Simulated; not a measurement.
**I(V) of Rh(111) + 1 layer Pd(111) / 5.0 Å vacuum / Rh(111)**

Aim: the current through Rh(111) + 1 layer Pd(111) / 5.0 Å vacuum / Rh(111) against voltage, with the density solved under bias.

Main program and level: unnamed code; plane-wave DFT, PBE, PAW files; density and current solved under bias between two reservoirs (Landauer), atoms on ideal sites; PAW set soft_1.

## 1. Set-up

The cell holds 25 atoms: 24 Rh and 1 Pd. Its edges and angles: a = 2.689 Å, b = 2.689 Å, c = 69.578 Å, α = 90.0°, β = 90.0°, γ = 120.0°. It derives from Rh and Pd. Regions: left lead, 13 atoms (12 Rh and 1 Pd); right lead, 12 atoms (12 Rh). Vacuum lies along c.

## 2. Current against voltage

The density is solved on a 8×8 mesh with one point along the slab's normal, since vacuum closes the cell; the transmission takes a finer 18×18 mesh, because tunnelling weighs small parts of the zone. The current is taken at 300 K, and the energy step of 0.036 eV resolves that Fermi function; the density is filled with the wider smearing of 0.1 eV, which the coarser mesh needs. The outer part of each lead acts as a reservoir. Both signs of the bias are run because the two electrodes differ.

Input file input.yaml:

```yaml
crystal:
  lattice:
    - [2.6891977995, 0.0, 0.0]
    - [-1.3445988998, 2.3289136102, 0.0]
    - [0.0, 0.0, 69.5783877248]
  atoms:
    - { symbol: Rh, position: [0.0, 0.0, 0.1006059529] }
    - { symbol: Rh, position: [0.3333333333, 0.6666666667, 0.132163465] }
    - { symbol: Rh, position: [0.6666666667, 0.3333333333, 0.163720977] }
    - { symbol: Rh, position: [0.0, 0.0, 0.1952784891] }
    - { symbol: Rh, position: [0.3333333333, 0.6666666667, 0.2268360011] }
    - { symbol: Rh, position: [0.6666666667, 0.3333333333, 0.2583935132] }
    - { symbol: Rh, position: [0.0, 0.0, 0.2899510252] }
    - { symbol: Rh, position: [0.3333333333, 0.6666666667, 0.3215085372] }
    - { symbol: Rh, position: [0.6666666667, 0.3333333333, 0.3530660493] }
    - { symbol: Rh, position: [0.0, 0.0, 0.3846235613] }
    - { symbol: Rh, position: [0.3333333333, 0.6666666667, 0.4161810734] }
    - { symbol: Rh, position: [0.6666666667, 0.3333333333, 0.4477385854] }
    - { symbol: Pd, position: [0.0, 0.0, 0.4804000196] }
    - { symbol: Rh, position: [0.6666666667, 0.3333333333, 0.5522614146] }
    - { symbol: Rh, position: [0.0, 0.0, 0.5838189266] }
    - { symbol: Rh, position: [0.3333333333, 0.6666666667, 0.6153764387] }
    - { symbol: Rh, position: [0.6666666667, 0.3333333333, 0.6469339507] }
    - { symbol: Rh, position: [0.0, 0.0, 0.6784914628] }
    - { symbol: Rh, position: [0.3333333333, 0.6666666667, 0.7100489748] }
    - { symbol: Rh, position: [0.6666666667, 0.3333333333, 0.7416064868] }
    - { symbol: Rh, position: [0.0, 0.0, 0.7731639989] }
    - { symbol: Rh, position: [0.3333333333, 0.6666666667, 0.8047215109] }
    - { symbol: Rh, position: [0.6666666667, 0.3333333333, 0.836279023] }
    - { symbol: Rh, position: [0.0, 0.0, 0.867836535] }
    - { symbol: Rh, position: [0.3333333333, 0.6666666667, 0.8993940471] }
kpoints:
  mp_grid: { grid: [8, 8, 1] }
hamiltonian:
  xc: pbe
  pseudopotentials: { kind: paw, paw: { folder: soft_1 } }
scf:
  occupations: { method: fermi_dirac, width: 0.1 }
  max_iter: 80
output:
  current_voltage:
    leads: [[5, 6], [18, 19]]
    bias: [0.5, -0.5, 1.0, -1.0]
    kmesh: [18, 18]
    de: 0.036
    electrode_ends: [12, 13]
  write_potential: true
  write_density: true
  volumetric_format: npy
  elf: true
```

Run with:

```sh
> dft run input.yaml --threads 4 --pin off --max-ram 15360MiB --backend cpu --events-out ev --progress --plain --runs-dir out
```

Numbers of over 12 decimals in the logs are rounded to 6 here.

What it wrote:

```text
Engine: dft, aarch64-unknown-linux-gnu
Pseudopotentials: kind: paw
Pseudopotential: Rh, paw, valence charge 17, recommended cutoff 420 eV (normal), soft_1/Rh.paw
Pseudopotential: Pd, paw, valence charge 18, recommended cutoff 420 eV (normal), soft_1/Pd.paw
Functional definition: PBE
  parameter kappa = 0.804
  parameter beta = 0.066725
  exchange = pbe_x(kappa = kappa, mu = beta*pi^2/3)
  correlation = pbe_c(beta = beta)
Crystal: 25 atoms, lattice volume = 435.763 Å³
Basis set: ecut = 420 eV, 8651 PW (Γ)
Bands: 256, of which v1, the nominal top of the filled ones, is band 213 counted from 1 (212 counted from 0)
Symmetry: 6 space group operations
Space group: P3m1 (ITA 156), of the structure as read, at distance tolerance 7.6e-5 Å
k-points: 10 of 64 (time reversal used)
Non-local potential: Rh, projectors of the file, l = 0: 3, l = 1: 2, l = 2: 2, l = 3: 1
Non-local potential: Pd, projectors of the file, l = 0: 2, l = 1: 2, l = 2: 2, l = 3: 1
PAW form: soft (Blöchl's): semilocal exchange-correlation on the pseudo side does not see the compensation charge
PAW one-centre angular grid: Rh, 590 points (default); XC on 64 Gauss nodes
PAW one-centre angular grid: Pd, 590 points (default); XC on 64 Gauss nodes
Initial wavefunctions: pseudopotential atomic-orbital guess
Functional: x = pbe(κ = 0.804, μ = 0.219515), c = pbe(β = 0.066725)
SCF iter   1: F=—  HF=-160660.694460 eV  |F-HF|=—  |Δ(HF+E_count)|=         —  Δρ=1.64e-1  dr2=2.83e3  ethr=3.10e-3  ⟨swp⟩=6.0  Hψ=9598  notcnv=0  defer=56
preconditioner: auto → LDOS  [metal: Δε(μ)=0.019 eV  Ē_g=6.319 eV  σ=0.100 eV  W_gap=0.05  n_scr=102 (ndim 8)  ℏωp=26.7 eV  f_vac=0.190  D(μ)=39.03/eV (n_scr^D=490)  β→1.0]
SCF iter   2: F=—  HF=-160659.455649 eV  |F-HF|=—  |Δ(HF+E_count)|=    1.24e0  Δρ=1.30e-1  dr2=1.02e2  ethr=3.10e-3  ⟨swp⟩=3.1  Hψ=6798  notcnv=0  defer=99
SCF iter   3: F=—  HF=-160641.345875 eV  |F-HF|=—  |Δ(HF+E_count)|=    1.81e1  Δρ=2.42e-2  dr2=8.00e1  ethr=3.10e-3  ⟨swp⟩=3.0  Hψ=6129  notcnv=0  defer=134
SCF iter   4: F=—  HF=-160640.972300 eV  |F-HF|=—  |Δ(HF+E_count)|=   3.74e-1  Δρ=1.53e-2  dr2=3.48e1  ethr=3.10e-3  ⟨swp⟩=2.2  Hψ=2941  notcnv=0  defer=126
SCF iter   5: F=—  HF=-160640.779017 eV  |F-HF|=—  |Δ(HF+E_count)|=   1.93e-1  Δρ=7.93e-3  dr2=8.12e0  ethr=3.10e-3  ⟨swp⟩=1.8  Hψ=2774  notcnv=0  defer=108
SCF iter   6: F=—  HF=-160640.697826 eV  |F-HF|=—  |Δ(HF+E_count)|=   8.12e-2  Δρ=5.25e-3  dr2=4.50e0  ethr=1.91e-3  ⟨swp⟩=2.3  Hψ=3577  notcnv=0  defer=106
SCF iter   7: F=—  HF=-160640.683856 eV  |F-HF|=—  |Δ(HF+E_count)|=   1.40e-2  Δρ=2.34e-3  dr2=1.76e0  ethr=1.06e-3  ⟨swp⟩=1.6  Hψ=3202  notcnv=0  defer=105
SCF iter   8: F=—  HF=-160640.674334 eV  |F-HF|=—  |Δ(HF+E_count)|=   9.52e-3  Δρ=5.31e-4  dr2=6.74e-2  ethr=4.12e-4  ⟨swp⟩=1.5  Hψ=2708  notcnv=0  defer=105
SCF iter   9: F=—  HF=-160640.673614 eV  |F-HF|=—  |Δ(HF+E_count)|=   7.20e-4  Δρ=1.74e-4  dr2=9.98e-4  ethr=1.58e-5  ⟨swp⟩=1.6  Hψ=2845  notcnv=0  defer=105
SCF iter  10: F=—  HF=-160640.673610 eV  |F-HF|=—  |Δ(HF+E_count)|=   3.80e-6  Δρ=1.30e-4  dr2=1.07e-3  ethr=2.34e-7  ⟨swp⟩=2.0  Hψ=3947  notcnv=0  defer=105
SCF iter  11: F=—  HF=-160640.673619 eV  |F-HF|=—  |Δ(HF+E_count)|=   8.38e-6  Δρ=1.26e-4  dr2=1.47e-3  ethr=2.34e-7  ⟨swp⟩=1.3  Hψ=2555  notcnv=0  defer=105
SCF iter  12: F=—  HF=-160640.673599 eV  |F-HF|=—  |Δ(HF+E_count)|=   1.91e-5  Δρ=6.04e-5  dr2=2.95e-4  ethr=2.34e-7  ⟨swp⟩=1.1  Hψ=2465  notcnv=0  defer=105
SCF iter  13: F=—  HF=-160640.673601 eV  |F-HF|=—  |Δ(HF+E_count)|=   2.06e-6  Δρ=1.64e-5  dr2=1.19e-5  ethr=6.93e-8  ⟨swp⟩=1.5  Hψ=2703  notcnv=0  defer=105
SCF iter  14: F=—  HF=-160640.674155 eV  |F-HF|=—  |Δ(HF+E_count)|=   5.54e-4  Δρ=1.88e-6  dr2=1.08e-7  ethr=2.81e-9  ⟨swp⟩=1.7  Hψ=3302  notcnv=0  defer=105
SCF iter  15: F=-160640.674155 eV  HF=-160640.674155 eV  |F-HF|=1.82e-8  |Δ(HF+E_count)|=   2.79e-8  Δρ=1.92e-6  dr2=1.94e-8  ethr=2.35e-11  ⟨swp⟩=12.3  Hψ=7876  notcnv=0
SCF 1 converged in 15 iterations: F = -160640.674155 eV  dr2 = 1.94e-8
  greatest PAW one-centre occupation: 1.000 electrons in one spin orbital (limit 2), on the Rh atom at site 10 (counted from 0), in its partial waves of l = 0
bias +0 V, iteration  1: dr2 4.77e-2 eV, mean Fermi level 16.5872 eV
bias +0 V, iteration  2: dr2 2.78e-3 eV, mean Fermi level 16.5878 eV
bias +0 V, iteration  3: dr2 6.37e-4 eV, mean Fermi level 16.5865 eV
bias +0 V, iteration  4: dr2 2.48e-5 eV, mean Fermi level 16.5881 eV
bias +0 V, iteration  5: dr2 4.23e-6 eV, mean Fermi level 16.5888 eV
bias +0 V, iteration  6: dr2 4.17e-7 eV, mean Fermi level 16.5890 eV
bias +0 V, iteration  7: dr2 5.68e-8 eV, mean Fermi level 16.5890 eV
bias +0.5 V, iteration  1: dr2 2.61e3 eV, mean Fermi level 16.5720 eV
bias +0.5 V, iteration  2: dr2 5.54e2 eV, mean Fermi level 16.5900 eV
bias +0.5 V, iteration  3: dr2 7.90e-1 eV, mean Fermi level 16.5748 eV
bias +0.5 V, iteration  4: dr2 9.04e-2 eV, mean Fermi level 16.5803 eV
bias +0.5 V, iteration  5: dr2 6.17e-3 eV, mean Fermi level 16.5814 eV
bias +0.5 V, iteration  6: dr2 7.64e-5 eV, mean Fermi level 16.5816 eV
bias +0.5 V, iteration  7: dr2 2.77e-5 eV, mean Fermi level 16.5816 eV
bias +0.5 V, iteration  8: dr2 7.48e-5 eV, mean Fermi level 16.5816 eV
bias +0.5 V, iteration  9: dr2 3.11e-6 eV, mean Fermi level 16.5816 eV
bias +0.5 V, iteration 10: dr2 3.13e-6 eV, mean Fermi level 16.5816 eV
bias +0.5 V, iteration 11: dr2 4.12e-7 eV, mean Fermi level 16.5816 eV
bias +0.5 V, iteration 12: dr2 6.45e-9 eV, mean Fermi level 16.5816 eV
bias -0.5 V, iteration  1: dr2 8.77e-4 eV, mean Fermi level 16.5964 eV
bias -0.5 V, iteration  2: dr2 1.54e-4 eV, mean Fermi level 16.5963 eV
bias -0.5 V, iteration  3: dr2 2.57e-5 eV, mean Fermi level 16.5965 eV
bias -0.5 V, iteration  4: dr2 5.52e-7 eV, mean Fermi level 16.5964 eV
bias -0.5 V, iteration  5: dr2 6.15e-8 eV, mean Fermi level 16.5964 eV
bias +1 V, iteration  1: dr2 1.93e-2 eV, mean Fermi level 16.5740 eV
bias +1 V, iteration  2: dr2 2.59e-3 eV, mean Fermi level 16.5726 eV
bias +1 V, iteration  3: dr2 1.78e-4 eV, mean Fermi level 16.5720 eV
bias +1 V, iteration  4: dr2 3.04e-4 eV, mean Fermi level 16.5728 eV
bias +1 V, iteration  5: dr2 1.44e-5 eV, mean Fermi level 16.5724 eV
bias +1 V, iteration  6: dr2 3.14e-6 eV, mean Fermi level 16.5722 eV
bias +1 V, iteration  7: dr2 1.33e-7 eV, mean Fermi level 16.5722 eV
bias +1 V, iteration  8: dr2 5.45e-8 eV, mean Fermi level 16.5722 eV
bias -1 V, iteration  1: dr2 1.55e-1 eV, mean Fermi level 16.6062 eV
bias -1 V, iteration  2: dr2 1.80e-3 eV, mean Fermi level 16.6023 eV
bias -1 V, iteration  3: dr2 2.08e-3 eV, mean Fermi level 16.6024 eV
bias -1 V, iteration  4: dr2 2.84e-4 eV, mean Fermi level 16.6035 eV
bias -1 V, iteration  5: dr2 6.76e-6 eV, mean Fermi level 16.6027 eV
bias -1 V, iteration  6: dr2 3.39e-6 eV, mean Fermi level 16.6026 eV
bias -1 V, iteration  7: dr2 2.02e-7 eV, mean Fermi level 16.6026 eV
bias -1 V, iteration  8: dr2 1.28e-7 eV, mean Fermi level 16.6026 eV
bias -1 V, iteration  9: dr2 4.23e-9 eV, mean Fermi level 16.6026 eV
transmission: 163 of 1628 steps passed
transmission: 326 of 1628 steps passed
[...]
transmission: 1665 of 1665 steps passed
WARN: The output density's exchange-correlation potential varies sharply where the density is thin. Do not read a vacuum level from v_tot or v_xc, or from such a field of the output density. On a cell that repeats whose density bears no net charge and no dipole along the vacuum's axis use v_es (v_loc + v_h of the components); under efield.dipole_correction with no amplitude use v_es + v_field, which holds any externa [...]
SCF converged after 15 iterations
Free energy (F): -160640.674155 eV
Harris-Foulkes:  -160640.674155 eV  (|F-HF|=1.82e-8)
Internal energy: -160639.354851 eV  (E = F + TS)
E sigma→0 (E₀):  -160640.014503 eV
Entropy (-TS):   -1.319304 eV (-52.772 meV/atom)
Fermi energy:    16.586079 eV
--- Per-component energies (eV) ---
  E_band       = -4580.483628
  E_kinetic    = 13344.806153
  E_local      = -762411.703289  (includes V_loc(G=0)·N_el)
  E_nonlocal   = 7531.873459
  E_hartree    = 375284.646543
  E_xc         = -4979.817172
  E_vxc        = -6250.155345  (∫ρ·V_xc dr)
  E_paw        = -90292.654892  (= ΣΔE_a)
  E_vpaw       = -7364.584694  (= ΣTr[D̂ρ^β])
  E_aug_tail   = 0.002162  (compensation charges beyond the density's cutoff)
  E_ewald      = 300883.492185
  E_smearing   = -1.319304  (= −TS)
  E_closure    = -0.000000  (closes the sum)
  Σ components = -160640.674155   (vs F -160640.674155, Δ=0.00e0)
--- Band table (eV; the first three rows and the last of 10) ---
  k-point 0: bands = [... 209 lower, 15.5666, 15.5903, 15.5903, 15.6401, 15.6401, 15.6668, 15.6668, 15.8113, ... 39 higher]
  k-point 1: bands = [... 209 lower, 15.3766, 15.4244, 15.4792, 15.5198, 15.5397, 15.5883, 15.6211, 15.6728, ... 39 higher]
  k-point 2: bands = [... 209 lower, 15.5488, 15.6151, 15.6259, 15.6636, 15.7505, 15.7714, 15.8775, 15.9080, ... 39 higher]
  k-point 9: bands = [... 209 lower, 16.7385, 16.7681, 16.7883, 16.8074, 16.9106, 16.9118, 16.9263, 16.9441, ... 39 higher]
--- Current–voltage curve ---
  leads      : [5, 6] from 7.00 to 31.15 and [18, 19] from 38.43 to 62.58 Å, reservoirs outside 22.37 and 47.21
  electrodes : end at 33.43 and 38.43 Å
  density    : 274 bands, filled at a thermal energy of 1.000e-1 eV; current at 300 K
  bias (V)   current (A)   every other point   every other energy   edges, levels   drop (V)   electrons moved   misfit (meV)   iterations
        +0      0.0000e0            0.0000e0             0.0000e0        0.0000e0     +0.000            0.00e0           26.5   7
      +0.5     2.2809e-6           2.1919e-6            2.2849e-6       3.0532e-9     +0.491           7.27e-3           26.6   12
      -0.5    -2.4883e-6          -2.3953e-6           -2.4916e-6       5.4094e-9     -0.490          -7.17e-3           26.5   5
        +1     3.9445e-6           3.7387e-6            3.9475e-6       2.4214e-9     +0.983           1.40e-2           26.9   8
        -1    -5.2988e-6          -5.3793e-6           -5.2950e-6      7.8395e-10     -0.977          -1.32e-2           26.4   9
  At 0 V the conductance is 4.8739e-6 S, 7.7821e13 S/m².
```

Elapsed: 16 min, on 4 threads of Arm Neoverse V1, shared host; peak memory 3.3 GiB; 53 min of CPU time.

Reading the cycles: dr2 is the Hartree energy of the density residual (eV), the measure of convergence; HF is the Harris–Foulkes estimate of the energy, which meets the free energy F at convergence.

Numbers from this step:

* free energy: -160640.6742 eV
* energy at zero smearing: -160640.0145 eV
* Fermi energy: 16.59 eV
* conductance at 0 V: 7.78e13 S/m²
* conductance at 0 V per cell: 0.06290 G₀
* current at 0.5 V: 2.28e-6 A
* voltage drop at 0.5 V: 0.4907 V
* current at -0.5 V: -2.49e-6 A
* voltage drop at -0.5 V: -0.4901 V
* current at 1 V: 3.94e-6 A
* voltage drop at 1 V: 0.9826 V
* current at -1 V: -5.30e-6 A
* voltage drop at -1 V: -0.9774 V
* cell area: 6.263 Å²
* I/V at the lowest positive bias, per cell: 0.05888 G₀

Cell area 6.263 Å². Table of current through one cell, I by bias:

```
bias (V)  current through one cell, I (μA)
  -1.000                             -5.30
  -0.500                             -2.49
   0.000                                 0
   0.500                              2.28
   1.000                              3.94
```

Curves for up to five of the biases; the window between the two Fermi levels is ±V/2. The transmission per spin, zone mean by energy, zero at the mean Fermi level; read off at these points:

```
energy (eV)     0 V   0.5 V  -0.5 V     1 V    -1 V
     -0.792       -       -       -  0.0500  0.0652
     -0.720       -       -       -  0.0580  0.0595
     -0.648       -       -       -  0.0545  0.0543
     -0.540       -  0.0512  0.0704  0.0465  0.0592
     -0.468       -  0.0555  0.0758  0.0487  0.0690
     -0.396       -  0.0501  0.0666  0.0434  0.0703
     -0.324       -  0.0488  0.0603  0.0418  0.0734
     -0.252  0.0656  0.0810  0.0658  0.0409  0.0989
     -0.144  0.0623  0.0526  0.0567  0.0460  0.0697
     -0.108  0.0631  0.0571  0.0604  0.0481  0.0648
     -0.072  0.0594  0.0605  0.0612  0.0464  0.0631
      0.000  0.0643  0.0579  0.0663  0.0646  0.0621
      0.072  0.0628  0.0629  0.0675  0.0457  0.0609
      0.144  0.0629  0.0605  0.0709  0.0511  0.0647
      0.180  0.0644  0.0593  0.0650  0.0551  0.0641
      0.252  0.0637  0.0622  0.0636  0.0536  0.0672
      0.324       -  0.0592  0.0649  0.0570  0.0697
      0.396       -  0.0613  0.0653  0.0593  0.0724
      0.468       -  0.0615  0.0634  0.0688  0.0662
      0.540       -  0.0621  0.0645  0.0634  0.0738
      0.648       -       -       -  0.0684  0.0706
      0.720       -       -       -  0.0713  0.0721
      0.792       -       -       -  0.0737  0.0739
```

The open channels of the leads at 0 V, zone mean by energy, zero at the Fermi level:

```
energy (eV)  channels left  channels right
     -0.288           1.74            1.74
     -0.252           1.69            1.69
     -0.216           1.69            1.69
     -0.180           1.63            1.63
     -0.144           1.63            1.63
     -0.108           1.69            1.65
     -0.072           1.65            1.65
     -0.036           1.74            1.74
      0.000           1.78            1.78
      0.036           1.78            1.78
      0.072           1.83            1.83
      0.108           1.91            1.91
      0.144           1.96            1.96
      0.180           1.89            1.89
      0.216           1.96            1.96
      0.252           1.93            1.93
      0.288           1.98            1.98
```

Table of Hartree potential energy less that at 0 V, planar mean by z:

```
z (Å)  0.5 V (eV)  -0.5 V (eV)  1 V (eV)  -1 V (eV)
  0.0     -0.0101      0.00432   -0.0182     0.0113
  2.5       0.108       -0.113     0.215     -0.222
  5.0       0.220       -0.222     0.439     -0.442
  7.5       0.242       -0.242     0.482     -0.486
 10.0       0.242       -0.242     0.483     -0.485
 12.5       0.241       -0.241     0.481     -0.482
 15.0       0.240       -0.240     0.479     -0.481
 17.5       0.240       -0.239     0.478     -0.480
 20.0       0.240       -0.240     0.479     -0.480
 22.5       0.241       -0.240     0.480     -0.481
 25.0       0.239       -0.238     0.476     -0.477
 27.5       0.236       -0.236     0.473     -0.470
 30.0       0.237       -0.235     0.474     -0.466
 32.5       0.232       -0.231     0.463     -0.453
 35.0       0.163       -0.149     0.338     -0.258
 37.5      -0.249        0.249    -0.486      0.480
 40.0      -0.252        0.253    -0.502      0.500
 42.5      -0.254        0.254    -0.508      0.504
 45.0      -0.256        0.256    -0.514      0.510
 47.5      -0.254        0.254    -0.511      0.506
 50.0      -0.253        0.252    -0.508      0.501
 52.5      -0.253        0.253    -0.510      0.504
 55.0      -0.255        0.254    -0.513      0.507
 57.5      -0.256        0.256    -0.514      0.511
 60.0      -0.257        0.257    -0.517      0.513
 62.5      -0.257        0.257    -0.517      0.513
 65.0      -0.221        0.218    -0.439      0.435
 67.5      -0.108        0.102    -0.212      0.205
```

Valence density in the ca plane at fractional y = 0.000, with atoms of Rh and Pd within 0.2 Å of it. It is the smooth field of the valence electrons, not physical close to the nuclei.

Values in e/Å³, 5 rows by 16 columns, each cell a mean:
```
 0  1  7  2  0  0  0  0  2  8  0  0  0  0  0  1
 1  0  1  0  1  1  1  1  0  1  0  0  0  0  1  0
 1  0  0  0  1  1  1  1  0  0  0  0  0  0  1  0
 1  0  3  1  1  0  0  1  1  3  0  0  0  0  1  1
 0  1 10  3  0  0  0  0  3 11  1  0  0  0  0  1
```
Columns run along c (16.0 Å, from fractional 0.35 to 0.58 of the cell), rows up along a (2.7 Å). Atoms in or near the plane, at fractional coordinates: Rh at (0.38, 0.00), Pd at (0.48, 0.00).

ELF in the ca plane at fractional y = 0.000, with atoms of Rh and Pd within 0.2 Å of it. It is the smooth field of the valence electrons, not physical close to the nuclei.

Ten even steps from '0' (0.01) to '9' (0.75), each cell a mean:
```
23333699852333222223333543453100001223333335
23233477633323222223222455542100001223332334
44323334323344323334322234432100001123443232
45432333332355433345532222222100001123554323
45423233322345423345422223322100001123454322
33333356533233322233322345542100001123333233
22333589743332222222222454553100001223322335
33333699852333222233333542353100001233333336
```
Columns run along c (16.0 Å, from fractional 0.35 to 0.58 of the cell), rows up along a (2.7 Å). Atoms in or near the plane, at fractional coordinates: Rh at (0.38, 0.00), Pd at (0.48, 0.00).

Electrostatic potential energy in the ca plane at fractional y = 0.000, with atoms of Rh and Pd within 0.2 Å of it. With pseudopotentials it is smooth inside the atoms' cores, unlike the true potential.

Ten even steps from '0' (-45 eV) to '9' (22 eV), each cell a mean:
```
99998300048999999999998510048999999999999983
88898621379988899988899742369999999999888986
66789876789866789866789977789999999998667898
54689988999754588754589999999999999998545899
55689988899865689865689988899999999998656899
77898743589877899877899864579999999999878897
98998400158998999998999620158999999999989985
99997200048999999999998510038999999999999983
```
Columns run along c (16.0 Å, from fractional 0.35 to 0.58 of the cell; values clipped at the 3rd and 97th percentile), rows up along a (2.7 Å). Atoms in or near the plane, at fractional coordinates: Rh at (0.38, 0.00), Pd at (0.48, 0.00).

The biased cycles converged, and the potential of a lead differs from one period to the next by at most 27 meV, within some hundredths of an eV as wanted.

By hand: at 1 V the transmission averages 0.0507 per spin between −V/2 and V/2, so I ≈ G0 T V = 7.748×10⁻⁵ S × 0.0507 × 1 V = 3.9e-6 A, against 3.9e-6 A from the program's sum.

## 3. Differences of the sweep

This step: plane-wave DFT, PBE, PAW files; density and current solved under bias between two reservoirs (Landauer), differences of the sweep; PAW set soft_1.

dI/dV by differences against bias:

```
bias (V)  dI/dV by differences (G0 a cell)
  -0.750                            0.0725
  -0.250                            0.0642
   0.250                            0.0589
   0.750                            0.0429
```

Rectification, by row:

```
|V| (V)  I(+V) / |I(-V)|
    0.5           0.9166
      1           0.7444
```

(Part 1 of 2 ends here.)

[Logs are printed without paths, hosts, clocks, repeated set-up lines and the standing remarks that a program may print on its own settings, such as how far it seeks lower states.]

[Hosts, paths, dates, database ids (printed as entryN), source tags and the programs' standing remarks are cut or masked in the printed files.]
